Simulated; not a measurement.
**LuBi (Fm-3m): electron–phonon coupling and resistivity**

The plan: relax LuBi (Fm-3m), check its phonons, and, if the lattice is stable, compute its Eliashberg function and ρ(T).

Main program and level: unnamed code; DFT PBEsol, scalar-relativistic, plane waves, PAW.

## Step 1: Starting point

It takes space group Fm-3m (No. 225, cubic). Conventional cell: a = 6.204 Å, b = 6.204 Å, c = 6.204 Å, α = 90.00°, β = 90.00°, γ = 90.00°. Nearest to Lu lie 6 Bi at 3.10 Å. Nearest to Bi lie 6 Lu at 3.10 Å. Farther neighbours are not listed.

## Step 2: Relaxation

Lattice constant and positions set the bands and the force constants, so the cell is relaxed first.

input.yaml reads:

```yaml
crystal:
  lattice:
    - [0.0, 3.1019669897, 3.1019669897]
    - [3.1019669897, 0.0, 3.1019669897]
    - [3.1019669897, 3.1019669897, 0.0]
  atoms:
    - { symbol: Lu, position: [0.5, 0.5, 0.5] }
    - { symbol: Bi, position: [0.0, 0.0, 0.0] }
kpoints:
  mp_grid: { grid: [8, 8, 8] }
hamiltonian:
  xc: pbesol
scf:
  occupations: { method: gaussian, width: 0.1 }
output:
  forces: true
  stress: true
  eigenvalues: true
relax:
  adjacent_minimum: "off"
  f_tol: 0.005
  max_steps: 80
  cell: { stress_tol: 0.05 }
```

Command:

```console
> dft run input.yaml --threads 4 --pin off --max-ram 10240MiB --backend cpu --events-out ev --progress --plain --runs-dir out
```

Numbers of over 12 decimals in the logs are rounded to 6 here.

Log:

```text
Engine: dft, x86_64-unknown-linux-gnu
Pseudopotentials: kind: paw
Pseudopotential: Lu, paw, valence charge 25, recommended cutoff 420 eV (normal), Lu.paw
Pseudopotential: Bi, paw, valence charge 15, recommended cutoff 420 eV (normal), Bi.paw
Functional definition: PBEsol
  exchange = pbesol_x
  correlation = pbesol_c
Crystal: 2 atoms, lattice volume = 59.695 Å³
Basis set: ecut = 420 eV, 1211 PW (Γ), exchange–correlation on 60×60×60 points (8 copies of the dense FFT grid, shifted against one another)
Bands: 24, of which v1, the nominal top of the filled ones, is band 20 counted from 1 (19 counted from 0)
Symmetry: 48 space group operations
Space group: Fm-3m (ITA 225), of the structure as read, at distance tolerance 3.9e-5 Å
k-points: 29 of 512
Non-local potential: Lu, projectors of the file, l = 0: 3, l = 1: 2, l = 2: 2, l = 3: 3
Non-local potential: Bi, projectors of the file, l = 0: 2, l = 1: 2, l = 2: 2, l = 3: 2
PAW form: soft (Blöchl's): semilocal exchange-correlation on the pseudo side does not see the compensation charge
PAW frozen core: Lu, regenerated for the run's functional, and the local potential with it (the file was generated under x = pbe(κ = 0.804, μ = 0.219515), c = pbe(β = 0.066725))
PAW frozen core: Bi, regenerated for the run's functional, and the local potential with it (the file was generated under x = pbe(κ = 0.804, μ = 0.219515), c = pbe(β = 0.066725))
PAW one-centre angular grid: Lu, 590 points (default); XC on 64 Gauss nodes
PAW one-centre angular grid: Bi, 590 points (default); XC on 64 Gauss nodes
Initial density: superposition of atomic densities (neutral atoms: chi_scale 0, normalization atom), corrected by the library's trained network
Initial wavefunctions: pseudopotential atomic-orbital guess
Functional: x = pbesol(κ = 0.804, μ = 0.123457), c = pbesol(β = 0.046)
SCF iter   1: F=—  HF=-26854.990428 eV  |F-HF|=—  |Δ(HF+E_count)|=         —  Δρ=1.98e-3  dr2=2.74e-3  ethr=1.77e-3  ⟨swp⟩=5.1  Hψ=3295  notcnv=0
preconditioner: auto → none  [insulator: Δε(μ)=0.194 eV  Ē_g=15.657 eV  σ=0.100 eV  W_gap=0.68  n_scr=14 (ndim 8)  ℏωp=29.6 eV  f_vac=0.000  D(μ)=0.50/eV (n_scr^D=0)  ε∞_Penn≈4.6]
SCF iter   2: F=—  HF=-26854.986763 eV  |F-HF|=—  |Δ(HF+E_count)|=   3.67e-3  Δρ=6.79e-4  dr2=1.56e-4  ethr=6.84e-6  ⟨swp⟩=3.4  Hψ=2006  notcnv=0  defer=1
SCF iter   3: F=—  HF=-26854.986845 eV  |F-HF|=—  |Δ(HF+E_count)|=   8.13e-5  Δρ=3.14e-4  dr2=2.74e-5  ethr=3.91e-7  ⟨swp⟩=2.3  Hψ=1288  notcnv=0  defer=1
SCF iter   4: F=—  HF=-26854.986869 eV  |F-HF|=—  |Δ(HF+E_count)|=   2.46e-5  Δρ=1.12e-4  dr2=1.27e-5  ethr=6.84e-8  ⟨swp⟩=2.2  Hψ=1330  notcnv=0  defer=1
SCF iter   5: F=—  HF=-26854.986861 eV  |F-HF|=—  |Δ(HF+E_count)|=   7.89e-6  Δρ=4.80e-5  dr2=9.18e-7  ethr=3.19e-8  ⟨swp⟩=2.7  Hψ=1409  notcnv=0  defer=1
SCF iter   6: F=-26854.986861 eV  HF=-26854.986861 eV  |F-HF|=8.39e-9  |Δ(HF+E_count)|=   5.08e-7  Δρ=4.99e-6  dr2=1.06e-8  ethr=2.50e-10  ⟨swp⟩=7.3  Hψ=5186  notcnv=0
SCF 1 converged in 6 iterations: F = -26854.986861 eV  dr2 = 1.06e-8
  greatest PAW one-centre occupation: 0.998 electrons in one spin orbital (limit 2), on the Lu atom at site 0 (counted from 0), in its partial waves of l = 0
relax step   1: F+E_penalty+E_count = -26854.98686077 eV  Δ(F+E_penalty+E_count) = +0.000e0 eV  max|allowed force component| = 4.355e-28 eV/Å  Δτ_max = 0.0000 Å  P = -1.932 GPa  Ω = 59.695 Å³  (6 SCF iters, dr2 threshold 1.00e-7 eV, accepted)
Crystal: 2 atoms, lattice volume = 56.446 Å³
Basis set: ecut = 420 eV, 1067 PW (Γ), exchange–correlation on 60×60×60 points (8 copies of the dense FFT grid, shifted against one another)
Initial density: handed on by an earlier stage of this run
Initial wavefunctions: those handed on with the density
iter 1 solved again at ethr=3.13e-5 eV; its pass at ethr=3.10e-3 eV (dr2=1.25e-2 eV) is discarded
SCF iter   1: F=—  HF=-26854.999357 eV  |F-HF|=—  |Δ(HF+E_count)|=         —  Δρ=3.20e-3  dr2=1.33e-2  ethr=3.13e-5  ⟨swp⟩=2.0  Hψ=4860  notcnv=0
preconditioner: auto → Kerker (q_TF=auto, 2.576 Å⁻¹)  [metal: Δε(μ)=0.081 eV  Ē_g=15.768 eV  σ=0.100 eV  W_gap=0.41  n_scr=14 (ndim 8)  ℏωp=30.5 eV  f_vac=0.000  D(μ)=0.80/eV (n_scr^D=0)]
SCF iter   2: F=—  HF=-26854.996137 eV  |F-HF|=—  |Δ(HF+E_count)|=   3.22e-3  Δρ=2.06e-3  dr2=5.60e-3  ethr=3.13e-5  ⟨swp⟩=2.0  Hψ=754  notcnv=0
SCF iter   3: F=—  HF=-26854.994428 eV  |F-HF|=—  |Δ(HF+E_count)|=   1.71e-3  Δρ=5.01e-4  dr2=1.84e-4  ethr=1.40e-5  ⟨swp⟩=2.0  Hψ=1157  notcnv=0
SCF iter   4: F=—  HF=-26854.994442 eV  |F-HF|=—  |Δ(HF+E_count)|=   1.39e-5  Δρ=3.18e-4  dr2=8.53e-5  ethr=4.61e-7  ⟨swp⟩=2.3  Hψ=1328  notcnv=0
SCF iter   5: F=—  HF=-26854.994410 eV  |F-HF|=—  |Δ(HF+E_count)|=   3.28e-5  Δρ=8.76e-5  dr2=6.02e-6  ethr=2.13e-7  ⟨swp⟩=2.3  Hψ=1247  notcnv=0
SCF iter   6: F=—  HF=-26854.994408 eV  |F-HF|=—  |Δ(HF+E_count)|=   1.53e-6  Δρ=3.23e-5  dr2=9.48e-7  ethr=1.50e-8  ⟨swp⟩=2.1  Hψ=1282  notcnv=0
SCF iter   7: F=—  HF=-26854.994408 eV  |F-HF|=—  |Δ(HF+E_count)|=   2.14e-7  Δρ=1.60e-5  dr2=1.41e-7  ethr=5.00e-10  ⟨swp⟩=9.7  Hψ=4906  notcnv=0
SCF iter   8: F=-26854.994408 eV  HF=-26854.994408 eV  |F-HF|=4.06e-8  |Δ(HF+E_count)|=   4.11e-7  Δρ=7.37e-6  dr2=3.86e-8  ethr=3.52e-10  ⟨swp⟩=6.6  Hψ=3664  notcnv=0
SCF 2 converged in 8 iterations: F = -26854.994408 eV  dr2 = 3.86e-8
relax step   2: F+E_penalty+E_count = -26854.99440782 eV  Δ(F+E_penalty+E_count) = -7.547e-3 eV  max|allowed force component| = 2.623e-29 eV/Å  Δτ_max = 0.0000 Å  P = +1.414 GPa  Ω = 56.446 Å³  energy of the carried Pulay correction = +6.927e-4 eV  (8 SCF iters, dr2 threshold 2.00e-7 eV, accepted)
Crystal: 2 atoms, lattice volume = 57.775 Å³
Basis set: ecut = 420 eV, 1139 PW (Γ), exchange–correlation on 60×60×60 points (8 copies of the dense FFT grid, shifted against one another)
iter 1 solved again at ethr=6.08e-6 eV; its pass at ethr=3.10e-3 eV (dr2=2.43e-3 eV) is discarded
SCF iter   1: F=—  HF=-26855.000495 eV  |F-HF|=—  |Δ(HF+E_count)|=         —  Δρ=1.36e-3  dr2=2.51e-3  ethr=6.08e-6  ⟨swp⟩=2.0  Hψ=4688  notcnv=0
preconditioner: auto → none  [insulator: Δε(μ)=0.186 eV  Ē_g=15.771 eV  σ=0.100 eV  W_gap=0.66  n_scr=14 (ndim 8)  ℏωp=30.1 eV  f_vac=0.000  D(μ)=0.52/eV (n_scr^D=0)  ε∞_Penn≈4.6]
SCF iter   2: F=—  HF=-26854.999618 eV  |F-HF|=—  |Δ(HF+E_count)|=   8.77e-4  Δρ=5.59e-4  dr2=1.79e-4  ethr=6.08e-6  ⟨swp⟩=2.0  Hψ=1197  notcnv=0
SCF iter   3: F=—  HF=-26854.999582 eV  |F-HF|=—  |Δ(HF+E_count)|=   3.60e-5  Δρ=1.80e-4  dr2=1.64e-5  ethr=4.49e-7  ⟨swp⟩=2.5  Hψ=1457  notcnv=0
SCF iter   4: F=—  HF=-26854.999576 eV  |F-HF|=—  |Δ(HF+E_count)|=   6.19e-6  Δρ=1.35e-4  dr2=5.58e-6  ethr=4.10e-8  ⟨swp⟩=2.8  Hψ=1500  notcnv=0
SCF iter   5: F=—  HF=-26854.999575 eV  |F-HF|=—  |Δ(HF+E_count)|=   1.03e-6  Δρ=5.11e-5  dr2=7.92e-7  ethr=1.39e-8  ⟨swp⟩=2.0  Hψ=999  notcnv=0
SCF iter   6: F=-26854.999575 eV  HF=-26854.999575 eV  |F-HF|=4.79e-9  |Δ(HF+E_count)|=   9.31e-8  Δρ=1.14e-5  dr2=4.14e-8  ethr=5.00e-10  ⟨swp⟩=8.4  Hψ=4542  notcnv=0
SCF 3 converged in 6 iterations: F = -26854.999575 eV  dr2 = 4.14e-8
relax step   3: F+E_penalty+E_count = -26854.99957489 eV  Δ(F+E_penalty+E_count) = -5.167e-3 eV  max|allowed force component| = 4.299e-29 eV/Å  Δτ_max = 0.0000 Å  P = -0.070 GPa  Ω = 57.775 Å³  energy of the carried Pulay correction = +4.048e-4 eV  (6 SCF iters, dr2 threshold 2.00e-7 eV, accepted)
[...]
relax step   4: F+E_penalty+E_count = -26854.99960292 eV  Δ(F+E_penalty+E_count) = -2.803e-5 eV  max|allowed force component| = 2.117e-29 eV/Å  Δτ_max = 0.0000 Å  P = -0.002 GPa  Ω = 57.711 Å³  energy of the carried Pulay correction = +4.185e-4 eV  (4 SCF iters, dr2 threshold 1.21e-8 eV, accepted)
Initial wavefunctions: pseudopotential atomic-orbital guess (no wavefunctions were taken with the density)
iter 1 solved again at ethr=1.74e-8 eV; its pass at ethr=3.10e-3 eV (dr2=6.98e-6 eV) is discarded
SCF iter   1: F=—  HF=-26854.999185 eV  |F-HF|=—  |Δ(HF+E_count)|=         —  Δρ=3.99e-5  dr2=1.82e-7  ethr=1.74e-8  ⟨swp⟩=5.8  Hψ=6746  notcnv=0
preconditioner: auto → none  [insulator: Δε(μ)=0.165 eV  Ē_g=15.759 eV  σ=0.100 eV  W_gap=0.64  n_scr=14 (ndim 8)  ℏωp=30.1 eV  f_vac=0.000  D(μ)=0.57/eV (n_scr^D=0)  ε∞_Penn≈4.7]
SCF iter   2: F=—  HF=-26854.999187 eV  |F-HF|=—  |Δ(HF+E_count)|=   1.98e-6  Δρ=2.37e-5  dr2=1.16e-7  ethr=4.55e-10  ⟨swp⟩=3.4  Hψ=1803  notcnv=0
SCF iter   3: F=—  HF=-26854.999187 eV  |F-HF|=—  |Δ(HF+E_count)|=   2.14e-8  Δρ=1.13e-5  dr2=1.67e-8  ethr=2.91e-10  ⟨swp⟩=2.2  Hψ=1313  notcnv=0
SCF iter   4: F=—  HF=-26854.999187 eV  |F-HF|=—  |Δ(HF+E_count)|=   2.28e-9  Δρ=5.55e-6  dr2=3.35e-9  ethr=4.16e-11  ⟨swp⟩=2.1  Hψ=1193  notcnv=0
SCF iter   5: F=—  HF=-26854.999187 eV  |F-HF|=—  |Δ(HF+E_count)|=   1.02e-9  Δρ=1.89e-6  dr2=3.31e-10  ethr=8.38e-12  ⟨swp⟩=2.0  Hψ=1198  notcnv=0
SCF iter   6: F=-26854.999187 eV  HF=-26854.999187 eV  |F-HF|=2.18e-11  |Δ(HF+E_count)|=  3.53e-10  Δρ=3.53e-7  dr2=1.23e-11  ethr=1.00e-12  ⟨swp⟩=7.8  Hψ=5517  notcnv=0
SCF 5 converged in 6 iterations: F = -26854.999187 eV  dr2 = 1.23e-11
relax step   5: F+E_penalty+E_count = -26854.99918677 eV  Δ(F+E_penalty+E_count) = +4.162e-4 eV  max|allowed force component| = 2.781e-29 eV/Å  Δτ_max = 0.0000 Å  P = -0.004 GPa  Ω = 57.711 Å³  stress off target by 4.45e-3 GPa  SCF on the basis re-selected at this cell (its energy is not comparable with the rows above)  (6 SCF iters)
basis re-selected at this cell: Δ(F+E_penalty+E_count) = +4.162e-4 eV, ΔP = -0.002 GPa vs the last step (what re-selecting the basis moved, of the pressure what is left beyond the Pulay correction that the steps carried, after the strain that the cell walked since its last selection, with what the two solves' SCF thresholds leave and, on support functions, any second-order correction that the steps lacked; it is no m [...]
SCF converged after 6 iterations
Free energy (F): -26854.999187 eV
Harris-Foulkes:  -26854.999187 eV  (|F-HF|=2.18e-11)
Internal energy: -26854.996355 eV  (E = F + TS)
E sigma→0 (E₀):  -26854.997771 eV
Entropy (-TS):   -0.002831 eV (-1.416 meV/atom)
Fermi energy:    13.147031 eV
--- Per-component energies (eV) ---
  E_band       = -87.322064
  E_kinetic    = 724.161173
  E_local      = -8499.517243  (includes V_loc(G=0)·N_el)
  E_nonlocal   = 1141.358347
  E_hartree    = 3443.218917
  E_xc         = -366.775047
  E_vxc        = -402.001871  (∫ρ·V_xc dr)
  E_paw        = -17765.507961  (= ΣΔE_a)
  E_vpaw       = 62.240256  (= ΣTr[D̂ρ^β])
  E_aug_tail   = -0.000426  (compensation charges beyond the density's cutoff)
  E_ewald      = -5533.216035
  E_core_change = 1.281920  (= ΣΔE_core)
  E_smearing   = -0.002831  (= −TS)
  E_closure    = -0.000000  (closes the sum)
  Σ components = -26854.999187   (vs F -26854.999187, Δ=0.00e0)
--- Forces (eV/Å), atoms counted from 1 ---
  atom   1  Lu     0.00000000    -0.00000000    -0.00000000
  atom   2  Bi    -0.00000000     0.00000000     0.00000000
  max |Σ_I F_I| component: 5.38e-29 eV/Å
--- Stress (GPa, compression-positive) ---
       -0.004448       0.000000      -0.000000
       -0.000000      -0.004448      -0.000000
       -0.000000      -0.000000      -0.004448
  P = ⅓ Tr σ = -0.0044 GPa (-0.044 kbar)
--- Band table (eV; the first three rows and the last of 29) ---
  k-point 0: bands = [... 16 lower, 7.6073, 14.0859, 14.0859, 14.0859, 14.2617, 14.2617, 14.2617, 15.1211]
  k-point 1: bands = [... 16 lower, 7.6074, 12.1560, 13.0802, 13.0802, 14.5010, 14.5526, 14.5526, 16.2491]
  k-point 2: bands = [... 16 lower, 7.6078, 10.1802, 12.0898, 12.0898, 14.6223, 15.0238, 15.0238, 17.9004]
  k-point 28: bands = [... 16 lower, 7.6135, 10.2791, 10.2791, 10.3392, 15.4156, 15.4990, 15.4990, 16.7935]
--- Relaxed structure (4 steps of the walk, 4 accepted, 1 SCFs on fresh bases) ---
  F+E_penalty+E_count = -26854.99918677 eV   max|allowed force component| = 2.781e-29 eV/Å   (the final SCF, on the basis selected at the relaxed cell)
  cell:  # Å, volume = 57.7113 Å³
    - [0, 3.067211, 3.067211]
    - [3.067211, 0, 3.067211]
    - [3.067211, 3.067211, 0]
  atoms:
    - { symbol: Lu, position: [0.5, 0.5, 0.5] }
    - { symbol: Bi, position: [0, 0, 0] }
```

Wall time 4 s (4 threads of Intel Xeon Platinum 8375C at 2.90GHz (Ice Lake), shared host); peak memory 0.47 GiB.

Relaxation path:

```csv
step,energy less that of the first step (eV),largest force component (eV/Å),pressure (GPa),volume (Å³)
1,0.0000,0.0000,-1.93,59.70
2,-0.0075,0.0000,1.41,56.45
3,-0.0127,0.0000,-0.07,57.78
4,-0.0127,0.0000,0.00,57.71
5*,-0.0123,0.0000,0.00,57.71
```

Relaxation steps marked * repeat the geometry before them on a plane-wave basis chosen anew for their cell, so energy and pressure can jump there.

The run keeps the 48 symmetry operations that it works with, so distortions that break them were not tested.

```csv
"conventional cell, symmetrised",before,after,change
a (Å),6.204,6.134,-1.1 %
b (Å),6.204,6.134,-1.1 %
c (Å),6.204,6.134,-1.1 %
volume (Å³/atom),29.85,28.86,-3.3 %
```

Final coordinates:

```xyz
2
Lattice="0.0000 3.0672 3.0672 3.0672 0.0000 3.0672 3.0672 3.0672 0.0000" Properties=species:S:1:pos:R:3 pbc="T T T"
Lu    3.0672    3.0672    3.0672
Bi    0.0000    0.0000    0.0000
```

Numbers from this step:

| Property | Result |
| --- | --- |
| pressure | -0.004448 GPa |
| volume per atom | 28.86 Å³ |
| metallic on mesh | yes |
| gap on the k-mesh | 0 eV |

The largest force is now zero by symmetry and the largest stress component 0.0044 GPa, small enough for phonons.

## Step 3: Lattice stability: q 1×1×1, k 5×5×5

The zone-centre modes are the cheapest first test of the structure; they say nothing on other wavevectors.

input.yaml reads:

```yaml
crystal:
  lattice:
    - [0.0, 3.0672106035, 3.0672106035]
    - [3.0672106035, 0.0, 3.0672106035]
    - [3.0672106035, 3.0672106035, 0.0]
  atoms:
    - { symbol: Lu, position: [0.5, 0.5, 0.5] }
    - { symbol: Bi, position: [0.0, 0.0, 0.0] }
kpoints:
  mp_grid: { grid: [5, 5, 5] }
hamiltonian:
  xc: pbesol
scf:
  occupations: { method: methfessel_paxton, width: 0.2 }
output:
  eigenvalues: true
phonons:
  method: dfpt
  qmesh: [1, 1, 1]
  temperatures: { t_max: 1000, t_step: 50 }
  qpath:
    path:
      - [[0.0, 0.0, 0.0], [0.5, 0.0, 0.5], [0.625, 0.25, 0.625]]
      - [[0.375, 0.375, 0.75], [0.0, 0.0, 0.0], [0.5, 0.5, 0.5], [0.5, 0.25, 0.75], [0.5, 0.0, 0.5]]
    npoints: 10
```

Log:

```text
[...]
Crystal: 2 atoms, lattice volume = 57.711 Å³
Basis set: ecut = 420 eV, 1139 PW (Γ), exchange–correlation on 60×60×60 points (8 copies of the dense FFT grid, shifted against one another)
Bands: 24, of which v1, the nominal top of the filled ones, is band 20 counted from 1 (19 counted from 0)
Symmetry: 48 space group operations
k-points: 18 of 125 (irreducible under 8 space group operations, time reversal used)
[...]
SCF iter   1: F=—  HF=-26854.978898 eV  |F-HF|=—  |Δ(HF+E_count)|=         —  Δρ=1.85e-3  dr2=1.92e-3  ethr=1.77e-3  ⟨swp⟩=5.1  Hψ=2025  notcnv=0
[...]
SCF iter  10: F=-26854.975581 eV  HF=-26854.975581 eV  |F-HF|=3.64e-12  |Δ(HF+E_count)|=  1.46e-11  S|Δr|=    0.00e0  Δρ=1.20e-8  dr2=6.80e-14  ethr=1.00e-12  ⟨swp⟩=7.2  Hψ=2481  notcnv=0
SCF 1 converged in 10 iterations: F = -26854.975581 eV  dr2 = 6.80e-14
[...]
phonons: the bands overlap, so this run is a metal and interpolates without the dipole-dipole term. If the crystal is really an insulator or semiconductor, its LO-TO splitting is missing
DFPT response loops at Γ: preconditioner auto → Kerker (q_TF=auto, 2.567 Å⁻¹) (partly filled bands, converged f_vac=0.000); β = 1.00, the filter's whole step (`scf.mixing.beta` (0.50) is not read by the response loops under this deck's `scf.mixing.preconditioner`; to damp them name `kerker` or `kerker_dos`, under which they read `scf.mixing.beta`, and type it under 1.00, their step now; both keys bind the ground state too); Broyden in place of MSR1
SCF converged after 10 iterations
Stability not checked: this state was not tested for a lower state beside it, because cold or Methfessel-Paxton smearing, or corrected tetrahedra, fill the levels in a way that the test cannot read (fill_not_monotonic; see scf.lower_state_search)
Free energy (F): -26854.975581 eV
[...]
Internal energy: -26854.973257 eV  (E = F + TS)
E sigma→0 (E₀):  -26854.975000 eV
Entropy (-TS):   -0.002324 eV (-1.162 meV/atom)
Fermi energy:    12.790458 eV
[...]
--- Band table (eV; the first three rows and the last of 18) ---
  k-point 0: bands = [... 16 lower, 7.6098, 14.0904, 14.0904, 14.0904, 14.2627, 14.2627, 14.2627, 15.1229]
  k-point 1: bands = [... 16 lower, 7.6101, 10.9294, 12.4514, 12.4514, 14.5468, 14.8076, 14.8076, 17.2419]
  k-point 2: bands = [... 16 lower, 7.6107, 8.4956, 11.3834, 11.3834, 15.2127, 15.7663, 15.7663, 17.0111]
  k-point 17: bands = [... 16 lower, 7.6131, 9.4436, 10.6565, 11.0352, 14.9457, 15.3216, 16.2792, 16.8125]
--- Phonons (Γ-DFPT): 2 representative perturbations + reference, on 18 of 125 k-points (Σ response iterations 7) ---
  k mesh reduced under 8 symmetry operations, with k and −k counted as one. Each operation leaves every solved perturbation unchanged. A smaller set is not used because it would not reduce the number of displacements times k-points to solve
  ASR residual: 1.262e-5 → 0.000e0 eV/Å²; symmetrization residual: 8.913e-6 eV/Å²
  ASR residual per site (eV/Å²): 4.98e-6 1.26e-5
  Γ frequencies (cm⁻¹): 0.00 0.00 0.00 117.10 117.10 117.10
--- Phonons (arbitrary-q DFPT): 1 irreducible q on the 1×1×1 mesh ---
  q = [0.0000, 0.0000, 0.0000] (star 1, of the zone-centre solve; hermiticity 3.71e-6, symmetrization 3.83e-13): -0.00 -0.00 0.00 117.10 117.10 117.10
  sum rule: each row above includes the acoustic sum rule's correction from the zone centre's row sums; it moved no ω² by more than (0.13 cm⁻¹)²
  mesh force constants: q→R imaginary residual 0.00e0; ASR residual 1.262e-5 → 0.000e0 eV/Å²; symmetrization residual 4.441e-15 eV/Å²
  interpolated dispersion: 62 rows × 6 modes
  density of states and harmonic sums: on the 17×17×17 q-mesh, interpolated from the force constants of a 1×1×1 supercell (no non-analytic term)
  largest difference from the sums on the solved wave vectors: F 6.71e-1 eV, S 9.29e-4 and C_V 2.58e-4 eV/K
  zero-point energy: 0.029993 eV/cell   skipped modes (ω ≤ 0): 3   left out of the sums: 1.02e-4 of the cell's modes: C_V's classical limit lies that fraction below 3 k_B per atom; for a crystal, a wire or a layer, F and S can be off by more, and a phonons.interpolated_qmesh denser along its periods is the remedy for the sampling
```

The job ended after 3.2 s (4 threads; peak memory 0.54 GiB).

Reading the cycles: dr2 is the Hartree energy of the density residual (eV), the measure of convergence; HF is the Harris–Foulkes estimate of the energy, which meets the free energy F at convergence.

The optical modes at the zone centre lie at 117 cm⁻¹.

[end of part 1 of 3]

[Logs are printed without paths, hosts, clocks, repeated set-up lines and the standing remarks that a program may print on its own settings, such as how far it seeks lower states.]

[Hosts, paths, dates, database ids (printed as entryN), source tags and the programs' standing remarks are cut or masked in the printed files.]
